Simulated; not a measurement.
## AlN (honeycomb bilayer): band gap by G0W0 on PBE

Aim: the quasiparticle gap of AlN (honeycomb bilayer), starting from PBE.

Method: PBE, then G0W0 on it, plane waves, PAW.

## Step 1: The starting structure

The cell holds 4 atoms: 2 Al and 2 N. Its edges and angles: a = 3.133 Å, b = 3.133 Å, c = 28.700 Å, α = 90.0°, β = 90.0°, γ = 120.0°. Regions: layer 1 (AlN-hc), 2 atoms (1 Al and 1 N); layer 2 (AlN-hc), 2 atoms (1 Al and 1 N). Vacuum lies along c.

The structure was relaxed with PBE-D3(BJ). The runs that relaxed it are not among those shown. The Coulomb interaction is cut off across the vacuum.

## Step 2: Bands along the symmetry lines

Levels along a band path and on the mesh show where this functional puts the band edges.

This step: DFT, PBE, plane waves, PAW; PAW set soft_1.

input.yaml reads:

```yaml
crystal:
  lattice:
    - [3.1334358413, 0.0, 0.0]
    - [-1.5667179207, 2.7136350397, 0.0]
    - [0.0, 0.0, 28.7]
  atoms:
    - { symbol: Al, position: [0.3333333333, 0.6666666667, 0.4535236437] }
    - { symbol: "N", position: [0.6666666667, 0.3333333333, 0.4522957328] }
    - { symbol: Al, position: [0.6666666667, 0.3333333333, 0.5449630807] }
    - { symbol: "N", position: [0.0, 0.0, 0.5477042672] }
  periodic: [true, true, false]
kpoints:
  mp_grid: { grid: [9, 9, 1] }
  band_path:
    path:
      - [0, 0, 0]
      - [0.5, 0, 0]
      - [0.3333333333333, 0.3333333333333, 0]
      - [0, 0, 0]
    npoints: 10
hamiltonian:
  xc: pbe
  pseudopotentials: { kind: paw, paw: { folder: soft_1 } }
scf:
  occupations: { method: fermi_dirac, width: 0.02 }
  n_extra_bands: 5
output:
  eigenvalues: true
  write_density: true
  write_potential: true
  elf: true
  volumetric_format: npy
```

The run is started by

```sh
$ dft run input.yaml --threads 4 --pin off --max-ram 17510MiB --backend cpu --events-out ev --progress --plain --runs-dir out
```

Numbers of over 12 decimals in the logs are rounded to 6 here.

Log:

```text
scf.n_extra_bands = 5 over 8 filled bands (N_el = 16.0): the run solves 13 bands
Engine: dft, aarch64-unknown-linux-gnu
Pseudopotentials: kind: paw
Pseudopotential: Al, paw, valence charge 3, recommended cutoff 420 eV (normal), soft_1/Al.paw
Pseudopotential: N, paw, valence charge 5, recommended cutoff 420 eV (normal), soft_1/N.paw
Functional definition: PBE
  parameter kappa = 0.804
  parameter beta = 0.066725
  exchange = pbe_x(kappa = kappa, mu = beta*pi^2/3)
  correlation = pbe_c(beta = beta)
Crystal: 4 atoms, lattice volume = 244.036 Å³
Basis set: ecut = 420 eV, 4727 PW (Γ)
Bands: 13, of which v1, the nominal top of the filled ones, is band 8 counted from 1 (7 counted from 0)
Symmetry: 6 space group operations
Space group: P3m1 (ITA 156), of the structure as read, at distance tolerance 6.2e-5 Å
k-points: 12 of 81 (time reversal used)
Non-local potential: Al, projectors of the file, l = 0: 2, l = 1: 2, l = 2: 1
Non-local potential: N, projectors of the file, l = 0: 2, l = 1: 2, l = 2: 1
PAW form: soft (Blöchl's): semilocal exchange-correlation on the pseudo side does not see the compensation charge
PAW one-centre angular grid: Al, 110 points (default); XC on 64 Gauss nodes
PAW one-centre angular grid: N, 110 points (default); XC on 64 Gauss nodes
Initial density: superposition of atomic densities (neutral atoms: chi_scale 0, normalization atom)
Initial wavefunctions: pseudopotential atomic-orbital guess
Functional: x = pbe(κ = 0.804, μ = 0.219515), c = pbe(β = 0.066725)
SCF iter   1: F=—  HF=-1853.142205 eV  |F-HF|=—  |Δ(HF+E_count)|=         —  Δρ=8.18e-2  dr2=2.16e1  ethr=3.10e-3  ⟨swp⟩=12.4  Hψ=1672  notcnv=0
preconditioner: auto → none  [insulator: Δε(μ)=5.202 eV  Ē_g=14.147 eV  σ=0.020 eV  W_gap=1.00  n_scr=14 (ndim 8)  ℏωp=9.5 eV  f_vac=0.719  D(μ)=0.00/eV (n_scr^D=0)  ε∞_Penn≈1.5]
SCF iter   2: F=—  HF=-1848.051117 eV  |F-HF|=—  |Δ(HF+E_count)|=    5.09e0  Δρ=5.31e-2  dr2=5.38e0  ethr=3.10e-3  ⟨swp⟩=5.9  Hψ=682  notcnv=0  defer=12
SCF iter   3: F=—  HF=-1846.706156 eV  |F-HF|=—  |Δ(HF+E_count)|=    1.34e0  Δρ=1.30e-2  dr2=5.07e-1  ethr=3.10e-3  ⟨swp⟩=4.2  Hψ=487  notcnv=0  defer=12
SCF iter   4: F=—  HF=-1846.717031 eV  |F-HF|=—  |Δ(HF+E_count)|=   1.09e-2  Δρ=8.38e-3  dr2=6.67e-1  ethr=3.10e-3  ⟨swp⟩=4.7  Hψ=418  notcnv=0  defer=12
SCF iter   5: F=—  HF=-1846.620390 eV  |F-HF|=—  |Δ(HF+E_count)|=   9.66e-2  Δρ=2.43e-3  dr2=1.14e-1  ethr=3.10e-3  ⟨swp⟩=2.1  Hψ=289  notcnv=0  defer=12
SCF iter   6: F=—  HF=-1846.601084 eV  |F-HF|=—  |Δ(HF+E_count)|=   1.93e-2  Δρ=1.00e-3  dr2=1.75e-2  ethr=7.14e-4  ⟨swp⟩=3.9  Hψ=304  notcnv=0  defer=12
SCF iter   7: F=—  HF=-1846.598512 eV  |F-HF|=—  |Δ(HF+E_count)|=   2.57e-3  Δρ=4.16e-4  dr2=1.37e-3  ethr=1.09e-4  ⟨swp⟩=4.0  Hψ=418  notcnv=0  defer=12
SCF iter   8: F=—  HF=-1846.598255 eV  |F-HF|=—  |Δ(HF+E_count)|=   2.57e-4  Δρ=1.73e-4  dr2=2.42e-4  ethr=8.58e-6  ⟨swp⟩=3.2  Hψ=308  notcnv=0  defer=12
SCF iter   9: F=—  HF=-1846.598209 eV  |F-HF|=—  |Δ(HF+E_count)|=   4.66e-5  Δρ=3.89e-5  dr2=5.49e-6  ethr=1.51e-6  ⟨swp⟩=2.7  Hψ=252  notcnv=0  defer=12
SCF iter  10: F=—  HF=-1846.598214 eV  |F-HF|=—  |Δ(HF+E_count)|=   5.35e-6  Δρ=1.07e-5  dr2=1.30e-7  ethr=3.43e-8  ⟨swp⟩=2.6  Hψ=283  notcnv=0  defer=12
SCF iter  11: F=-1846.598214 eV  HF=-1846.598214 eV  |F-HF|=2.13e-8  |Δ(HF+E_count)|=   8.32e-8  Δρ=3.51e-6  dr2=3.19e-8  ethr=6.25e-10  ⟨swp⟩=13.9  Hψ=1210  notcnv=0
SCF 1 converged in 11 iterations: F = -1846.598214 eV  dr2 = 3.19e-8
  greatest PAW one-centre occupation: 0.793 electrons in one spin orbital (limit 2), on the N atom at site 1 (counted from 0), in its partial waves of l = 0
NSCF: frozen V_eff on 31 k-points
WARN: The output density's exchange-correlation potential varies sharply where the density is thin. Do not read a vacuum level from v_tot or v_xc, or from such a field of the output density. On a cell that repeats whose density bears no net charge and no dipole along the vacuum's axis use v_es (v_loc + v_h of the components); under efield.dipole_correction with no amplitude use v_es + v_field, which holds any externa [...]
SCF converged after 11 iterations
Free energy (F): -1846.598214 eV
Harris-Foulkes:  -1846.598214 eV  (|F-HF|=2.13e-8)
Internal energy: -1846.598214 eV  (E = F + TS)
E sigma→0 (E₀):  -1846.598214 eV
Fermi energy:    -3.998282 eV
--- Per-component energies (eV) ---
  E_band       = -166.769398
  E_kinetic    = 307.756211
  E_local      = -15529.551223  (includes V_loc(G=0)·N_el)
  E_nonlocal   = 90.103318
  E_hartree    = 7611.764498
  E_xc         = -195.575351
  E_vxc        = -210.431414  (∫ρ·V_xc dr)
  E_paw        = -1195.720373  (= ΣΔE_a)
  E_vpaw       = -48.177731  (= ΣTr[D̂ρ^β])
  E_aug_tail   = 0.001742  (compensation charges beyond the density's cutoff)
  E_ewald      = 7064.622965
  E_smearing   = -0.000000  (= −TS)
  E_closure    = -0.000000  (closes the sum)
  Σ components = -1846.598214   (vs F -1846.598214, Δ=0.00e0)
--- Band table (eV; the first three rows and the last of 12) ---
  k-point 0: bands = [... 4 lower, -6.7531, -6.4758, -5.9961, -5.9961, -2.6946, -0.9546 (-0.9574°), -0.2196, 0.3667, ... 1 higher]
  k-point 1: bands = [... 4 lower, -6.8578, -6.6672, -6.1877, -6.0873, -2.2065 (-2.2065°), -0.7133 (-0.7156°), 0.0368, 0.6025, ... 1 higher]
  k-point 2: bands = [... 4 lower, -7.7167, -7.1060, -6.3058, -5.8699, -1.2987 (-1.2987°), -0.1951 (-0.1955°), 0.6375, 1.0303, ... 1 higher]
  k-point 11: bands = [... 4 lower, -9.2715, -8.8077, -6.2681, -5.3487, -0.6420, 1.4498, 1.7829, 2.7757, ... 1 higher]
  ° read free of the cell's end (the report's vacuum.weakly_bound_levels)
```

Wall time 3.3 s (4 threads of Arm Neoverse V1, shared host); peak memory 0.42 GiB; 12 s of CPU time.

This step gave:

```
filled bands                    : 8
gap                             : 2.641 eV
valence top at                  : k = (0.267, 0.267, 0.000)
conduction bottom at            : Γ
least direct gap                : 3.302 eV
cell height                     : 28.70 Å
thickness between outer atoms   : 2.738 Å
ionisation potential (top face) : 5.808 eV
electron affinity (top face)    : 3.168 eV
```

Over mesh and path the gap is 2.641 eV, from k = (0.267, 0.267, 0.000) to k = Γ. The least direct gap found is 3.302 eV, at k = Γ. On the 9×9×1 mesh alone the same run gives 2.654 eV, so that mesh misses an edge of PBE: 2.654 − 2.641 = +0.013 eV. The program's warnings for this run: xc potential rough in thin density.

The electronic bands at the labelled points (eV, zero at the top of the highest nominally filled band; v1 is the highest filled band, c1 the lowest empty one):

```tsv
point	v4	v3	v2	v1	c1	c2	c3	c4
Γ	-1.42	-1.14	-0.66	-0.66	2.64	4.38	5.12	5.70
halfway	-2.51	-1.84	-1.03	-0.44	4.27	5.22	6.06	6.49
M	-2.21	-1.41	-1.36	-0.18	4.04	5.37	6.76	7.02
halfway	-3.13	-2.32	-1.18	-0.09	4.47	6.04	7.32	7.60
K	-3.94	-3.47	-0.93	-0.01	4.69	6.78	7.12	8.11
halfway	-2.51	-2.16	-1.48	-0.30	4.69	5.51	6.12	6.79
Γ	-1.42	-1.14	-0.66	-0.66	2.64	4.38	5.12	5.70
```

ELF in the ca plane at fractional y = 0.333, with atoms of N and Al within 0.2 Å of it. It is the smooth field of the valence electrons, not physical close to the nuclei.

Ten even steps from '0' (0.00) to '9' (0.84), each cell a mean:
```
00000000000000001247999973235566421000000000
00000000000000001358986885210001210000000000
00000000000000001368951796310200110000000000
00000000000000001358987985211012210000000000
00000000000000000246899973136676421000000000
00000000000000000013556531157887531000000000
00000000000000000011221111257887531000000000
00000000000000000124577641147887531000000000
```
Columns run along c (16.0 Å, from fractional 0.17 to 0.73 of the cell), rows up along a (3.1 Å). Atoms in or near the plane, at fractional coordinates: N at (0.45, 0.67), Al at (0.54, 0.67).

Electrostatic potential energy in the ca plane at fractional y = 0.333, with atoms of N and Al within 0.2 Å of it. With pseudopotentials it is smooth inside the atoms' cores, unlike the true potential.

Ten even steps from '0' (-21 eV) to '9' (0 eV), each cell a mean:
```
99999999999999999999853688852124799999999999
99999999999999999999500068612741589999999999
99999999999999999999200058605981479999999999
99999999999999999999500178722631589999999999
99999999999999999999854688863225799999999999
99999999999999999998754578887778999999999999
99999999999999999987632468898889999999999999
99999999999999999998754578887678999999999999
```
Columns run along c (16.0 Å, from fractional 0.17 to 0.73 of the cell; values clipped at the 3rd and 97th percentile), rows up along a (3.1 Å). Atoms in or near the plane, at fractional coordinates: N at (0.45, 0.67), Al at (0.54, 0.67).

## Step 3: One-shot GW

G0W0 replaces the xc potential by a self-energy built once from the orbitals of the start. Levels are corrected in the window of bands that the input names, at points of the mesh.

This step: G0W0 on PBE, plane waves, PAW; PAW set soft_1.

input.yaml, the sections that differ from step 2:

```yaml
kpoints:
  mp_grid: { grid: [6, 6, 1] }
scf:
  occupations: { method: fixed }
  convergence: { dr2_threshold: 1.0e-10 }
gw:
  n_empty_bands: 359
  ecut_chi: 75.0
  qp_bands: [v2, c2]
  qp_kpoints: band_edges
  screening: { model: contour_deformation }
# crystal, hamiltonian: as in step 2
# output: removed
```

Log:

```text
[...]
Crystal: 4 atoms, lattice volume = 244.036 Å³
Basis set: ecut = 420 eV, 4727 PW (Γ)
Bands: 12, of which v1, the nominal top of the filled ones, is band 8 counted from 1 (7 counted from 0)
[... 1 set-up line as in the run before ...]
[...]
k-points: 7 of 36 (time reversal used)
[...]
SCF iter   1: F=—  HF=-1853.142239 eV  |F-HF|=—  |Δ(HF+E_count)|=         —  Δρ=8.18e-2  dr2=2.17e1  ethr=3.10e-3  ⟨swp⟩=7.0  Hψ=626  notcnv=0  defer=14
[...]
SCF iter  15: F=-1846.596737 eV  HF=-1846.596737 eV  |F-HF|=4.55e-13  |Δ(HF+E_count)|=  2.64e-11  Δρ=4.29e-8  dr2=5.89e-12  ethr=1.00e-12  ⟨swp⟩=2.0  Hψ=147  notcnv=0
SCF 1 converged in 15 iterations: F = -1846.596737 eV  dr2 = 5.89e-12
[...]
NSCF: frozen V_eff on 7 k-points
G₀W₀ screening: q 1/7
[... further progress lines ...]
SCF converged after 15 iterations
Free energy (F): -1846.596737 eV
[...]
Internal energy: -1846.596737 eV  (E = F + TS)
E sigma→0 (E₀):  -1846.596737 eV
Fermi energy:    -5.347145 eV
[...]
--- Band table (eV; the first three rows and the last of 7) ---
  k-point 0: bands = [... 4 lower, -6.7518, -6.4746, -5.9941, -5.9941, -2.6938, -0.9540 (-0.9569°), -0.2193, 0.3670]
  k-point 1: bands = [... 4 lower, -7.2093, -6.9708, -6.1855, -6.0437, -1.7648 (-1.7648°), -0.4563 (-0.4577°), 0.3223, 0.8407]
  k-point 2: bands = [... 4 lower, -7.5774, -7.3620, -6.5335, -5.5466, -0.6192, -0.2560, 0.9331, 1.8747]
  k-point 6: bands = [... 4 lower, -9.2699, -8.8061, -6.2670, -5.3471, -0.6411, 1.4507, 1.7837, 2.7762]
  ° read free of the cell's end (the report's vacuum.weakly_bound_levels)
--- G₀W₀: contour deformation, 6 samples at zero and on the imaginary axis and 2 off it, 36 q-points, 359 empty bands' worth ---
  eigenvalues of the whole cell's RPA ε∞ on this k-mesh (on a slab, of 1 + 4πα/V) = 1.1649, 1.7367, 1.7367; static W/v taken at q = 0 is 0.703806
  bands read: the sum over 367 bands ends inside a degenerate multiplet in 1 slot, whose members it reads at an even weight; the widest, k=0: bands 367 to 368 (counted from 1) at 1/2 each
  gw.qp_kpoints: band_edges: 7 of 7 stored k-points solved, in 1 pass; an edge of the gap read off the rows below is read off those points alone
    ik  band        ε_KS         Σx   Σc(E_QP)       V_xc       Z   E_QP_lin       E_QP  E_QP is
     0     7     -5.9941   -22.0436     3.3702   -17.7606  0.7590    -6.9215    -6.9068  root
     0     8     -5.9941   -22.0436     3.3702   -17.7606  0.7590    -6.9215    -6.9068  root
     0     9     -2.6938    -6.2887    -2.6294    -9.7781  0.8295    -1.8253    -1.8338  root
     0    10     -0.9540    -3.7883    -1.8052    -6.2847  0.8620    -0.2569    -0.2629  root
     1     7     -6.1855   -21.9985     3.4050   -17.6486  0.7577    -7.1466    -7.1303  root
     1     8     -6.0437   -18.5790     2.8094   -14.6954  0.7591    -7.1415    -7.1179  root
     1     9     -1.7648    -5.9124    -2.5341    -9.3316  0.8286    -0.8697    -0.8797  root
     1    10     -0.4563    -4.2258    -2.0979    -7.1006  0.8476     0.3294     0.3207  root
     2     7     -6.5335   -21.9436     3.4782   -17.4660  0.7552    -7.5522    -7.5330  root
     2     8     -5.5466   -19.2499     2.8132   -15.4450  0.7583    -6.5572    -6.5383  root
     2     9     -0.6192    -5.4940    -3.1650    -9.6366  0.8152     0.3731     0.3584  root
     2    10     -0.2560    -5.9348    -3.2882   -10.2541  0.8094     0.7925     0.7750  root
     3     7     -6.6930   -21.9261     3.5128   -17.3908  0.7540    -7.7360    -7.7154  root
     3     8     -5.5176   -19.1816     2.8393   -15.3519  0.7554    -6.5274    -6.5079  root
     3     9     -1.2958    -5.8925    -3.3807   -10.2319  0.8138    -0.3248    -0.3371  root
     3    10      0.0372    -5.3523    -3.4764    -9.8611  0.8114     1.0878     1.0695  root
     4     7     -6.8106   -21.5180     3.4762   -17.0072  0.7526    -7.8673    -7.8452  root
     4     8     -5.6304   -19.1104     2.8012   -15.3016  0.7592    -6.6575    -6.6380  root
     4     9     -0.6400    -4.8960    -2.6796    -8.4729  0.8255     0.2699     0.2573  root
     4    10      0.1719    -6.2750    -3.1685   -10.5094  0.8057     1.2579     1.2376  root
     5     7     -6.7701   -19.0917     3.0073   -14.9816  0.7535    -7.9004    -7.8728  root
     5     8     -5.3804   -19.5835     2.8588   -15.7651  0.7564    -6.3575    -6.3399  root
     5     9     -0.6455    -6.0875    -3.4645   -10.5659  0.8056     0.3839     0.3684  root
     5    10      0.5085    -5.1713    -3.3928    -9.5788  0.8040     1.5424     1.5231  root
     6     7     -6.2670   -19.6152     2.8695   -15.7219  0.7606    -7.3097    -7.2907  root
     6     8     -5.3471   -19.5987     2.9290   -15.7024  0.7535    -6.3329    -6.3144  root
     6     9     -0.6411    -5.5649    -3.6214   -10.1597  0.8054     0.3468     0.3322  root
     6    10      1.4507    -5.1728    -3.7559    -9.9545  0.8001     2.4981     2.4764  root
```

Run time: 1.7 min. Hardware: 4 threads; peak memory 2.7 GiB; 6.5 min of CPU time.

Numbers from this step:

```yaml
bands_summed: 367
plane_waves_in_the_screening_matrix: 353
q_points_in_the_mesh: 36
g0w0_gap_over_the_corrected_points: 4.481 eV
k_of_the_valence_top: 0.3333, 0.3333, 0
k_of_the_conduction_bottom: 0, 0, 0
starting_gap_on_the_mesh: 2.653 eV
z_at_the_valence_top: 0.7535
z_at_the_conduction_bottom: 0.8295
least_direct_g0w0_gap_over_the_corrected_points: 5.073 eV
```

Over all 7 irreducible mesh points the G0W0 gap is 4.481 eV, from k = (0.333, 0.333, 0.000) to k = Γ. The PBE gap of this run on the mesh is 2.653 eV. The two states that bound the G0W0 gap lie that far apart at the start, so the correction of the gap is 4.481 − 2.653 = +1.828 eV. The start of this run differs from the step before in mesh (9×9×1 and 6×6×1).

Labels follow the order of the start: v1 is the top filled band, c1 the lowest empty one; levels that stay degenerate share a row, the window can cut a multiplet, doubted levels are not marked in this list, bands outside the window were not corrected, and the list may be a part of the corrected levels. Levels before and after the correction, in eV, zero at the valence-band top of each column:

```tsv
	conduction bottom	valence top
Kohn-Sham	2.65	0.00
G0W0	4.48	0.00
```

```tsv
	level	occupation	energy (eV)
Kohn-Sham	Γ v2-v1	2	-0.647
Kohn-Sham	Γ c1	0	2.653
Kohn-Sham	Γ c2	0	4.393
Kohn-Sham	(0.333 0.333 0) v2	2	-0.920
Kohn-Sham	(0.333 0.333 0) v1	2	0.000
Kohn-Sham	(0.333 0.333 0) c1	0	4.706
Kohn-Sham	(0.333 0.333 0) c2	0	6.798
G0W0	Γ v2-v1	2	-0.592
G0W0	Γ c1	0	4.481
G0W0	Γ c2	0	6.052
G0W0	(0.333 0.333 0) v2	2	-0.976
G0W0	(0.333 0.333 0) v1	2	0.000
G0W0	(0.333 0.333 0) c1	0	6.647
G0W0	(0.333 0.333 0) c2	0	8.791
```

The parts of the quasiparticle energy for the two states that bound the G0W0 gap, in eV on the run's own scale (QP = start + Σx + Σc − Vxc, with Σc at the quasiparticle energy):

```tsv
edge	k	band	start	Σx	Σc	Vxc	Z	QP
valence top	(0.333, 0.333, 0.000)	8	−5.347	−19.599	2.929	−15.702	0.753	−6.314
conduction bottom	Γ	9	−2.694	−6.289	−2.629	−9.778	0.830	−1.834
```

## Step 4: Side by side

Each gap is the least one over the points named; times are wall times on shared hosts, not benchmarks. A G0W0 time includes the run's own self-consistent start. Rows marked * are further runs, not shown as steps, whose inputs differ from the G0W0 step on the same start in the columns given; solver thresholds can differ too.

```tsv
level	mesh	files, cutoff	bands summed, screening	points	gap (eV)	valence top	conduction bottom	least direct gap (eV)	time
PBE	9×9×1	soft_1 PAW, 420 eV	-	mesh and path	2.641	(0.267, 0.267, 0.000)	Γ	3.302	3.3 s
G0W0@PBE*	6×6×1	soft_1 PAW, 420 eV	153, 41 eV	all 7 irreducible mesh points	4.252	(0.333, 0.333, 0.000)	Γ	4.815	19 s
G0W0@PBE	6×6×1	soft_1 PAW, 420 eV	367, 75 eV	all 7 irreducible mesh points	4.481	(0.333, 0.333, 0.000)	Γ	5.073	1.7 min
```

## Step 5: What came out

```yaml
pbe_gap_over_mesh_and_path: 2.641 eV, from k = (0.267, 0.267, 0.000) to k = Γ
g0w0_pbe_gap_over_all_7_irreducible_mesh_points: 4.481 eV, from k = (0.333, 0.333, 0.000) to k = Γ
gw_settings: 6×6×1 mesh, 359 empty bands, screening to 75 eV, PAW set soft_1 files
known_limits: finite bands, screening cutoff and k mesh; no spin-orbit coupling in G0W0
```

What this shows: Over all 7 irreducible mesh points the G0W0 gap is 4.481 eV, from k = (0.333, 0.333, 0.000) to k = Γ. The PBE gap of this run on the mesh is 2.653 eV. The two states that bound the G0W0 gap lie that far apart at the start, so the correction of the gap is 4.481 − 2.653 = +1.828 eV. The valence state moves by −6.314 − (−5.347) = −0.967 eV and the conduction state by −1.834 − (−2.694) = +0.860 eV, on the run's own scale; with 153 bands the edge states move by −0.713 and +0.886 eV, so the split between the edges depends on the bands and cutoff. Over mesh and path, PBE puts the valence top at k = (0.267, 0.267, 0.000), where no G0W0 correction was computed. The G0W0 gap over the whole zone is therefore not known from this run; at its settings it can only be equal to or under the 4.481 eV found, and no correction is carried over from another point. For the start itself the gap is 2.641 eV over mesh and path and 2.653 eV on the mesh of the G0W0 run, in runs that differ in mesh (9×9×1 and 6×6×1). From 153 bands and 41 eV to 367 bands and 75 eV the gap moves by 4.481 − 4.252 = +0.229 eV; bands and screening cutoff rise together, so their parts are not told apart. Two runs can't test a law of convergence, so the limit is not known. The G0W0 runs are scalar-relativistic. No pair of G0W0 runs that differ in the mesh alone is shown (6×6×1 is a supercell whose nearest images lie 19 Å apart), so the error from the mesh is not known here. G0W0 is shown with one set of atomic data (soft_1 PAW), so the error from the files is not known here.

[Paths, hosts, dates, memory and timing lines, banners, echoed tables and standing remarks are left out of the program output.]

[Logs are printed without paths, hosts, clocks, repeated set-up lines and the standing remarks that a program may print on its own settings, such as how far it seeks lower states.]

[Runs of the session that timed out or met a known fault of the program may be left out.]

[Cells called generated may have been cut or substituted from an entry of the Crystallography Open Database or the Materials Project.]

[Hosts, paths, dates, database ids (printed as entryN), source tags and the programs' standing remarks are cut or masked in the printed files.]
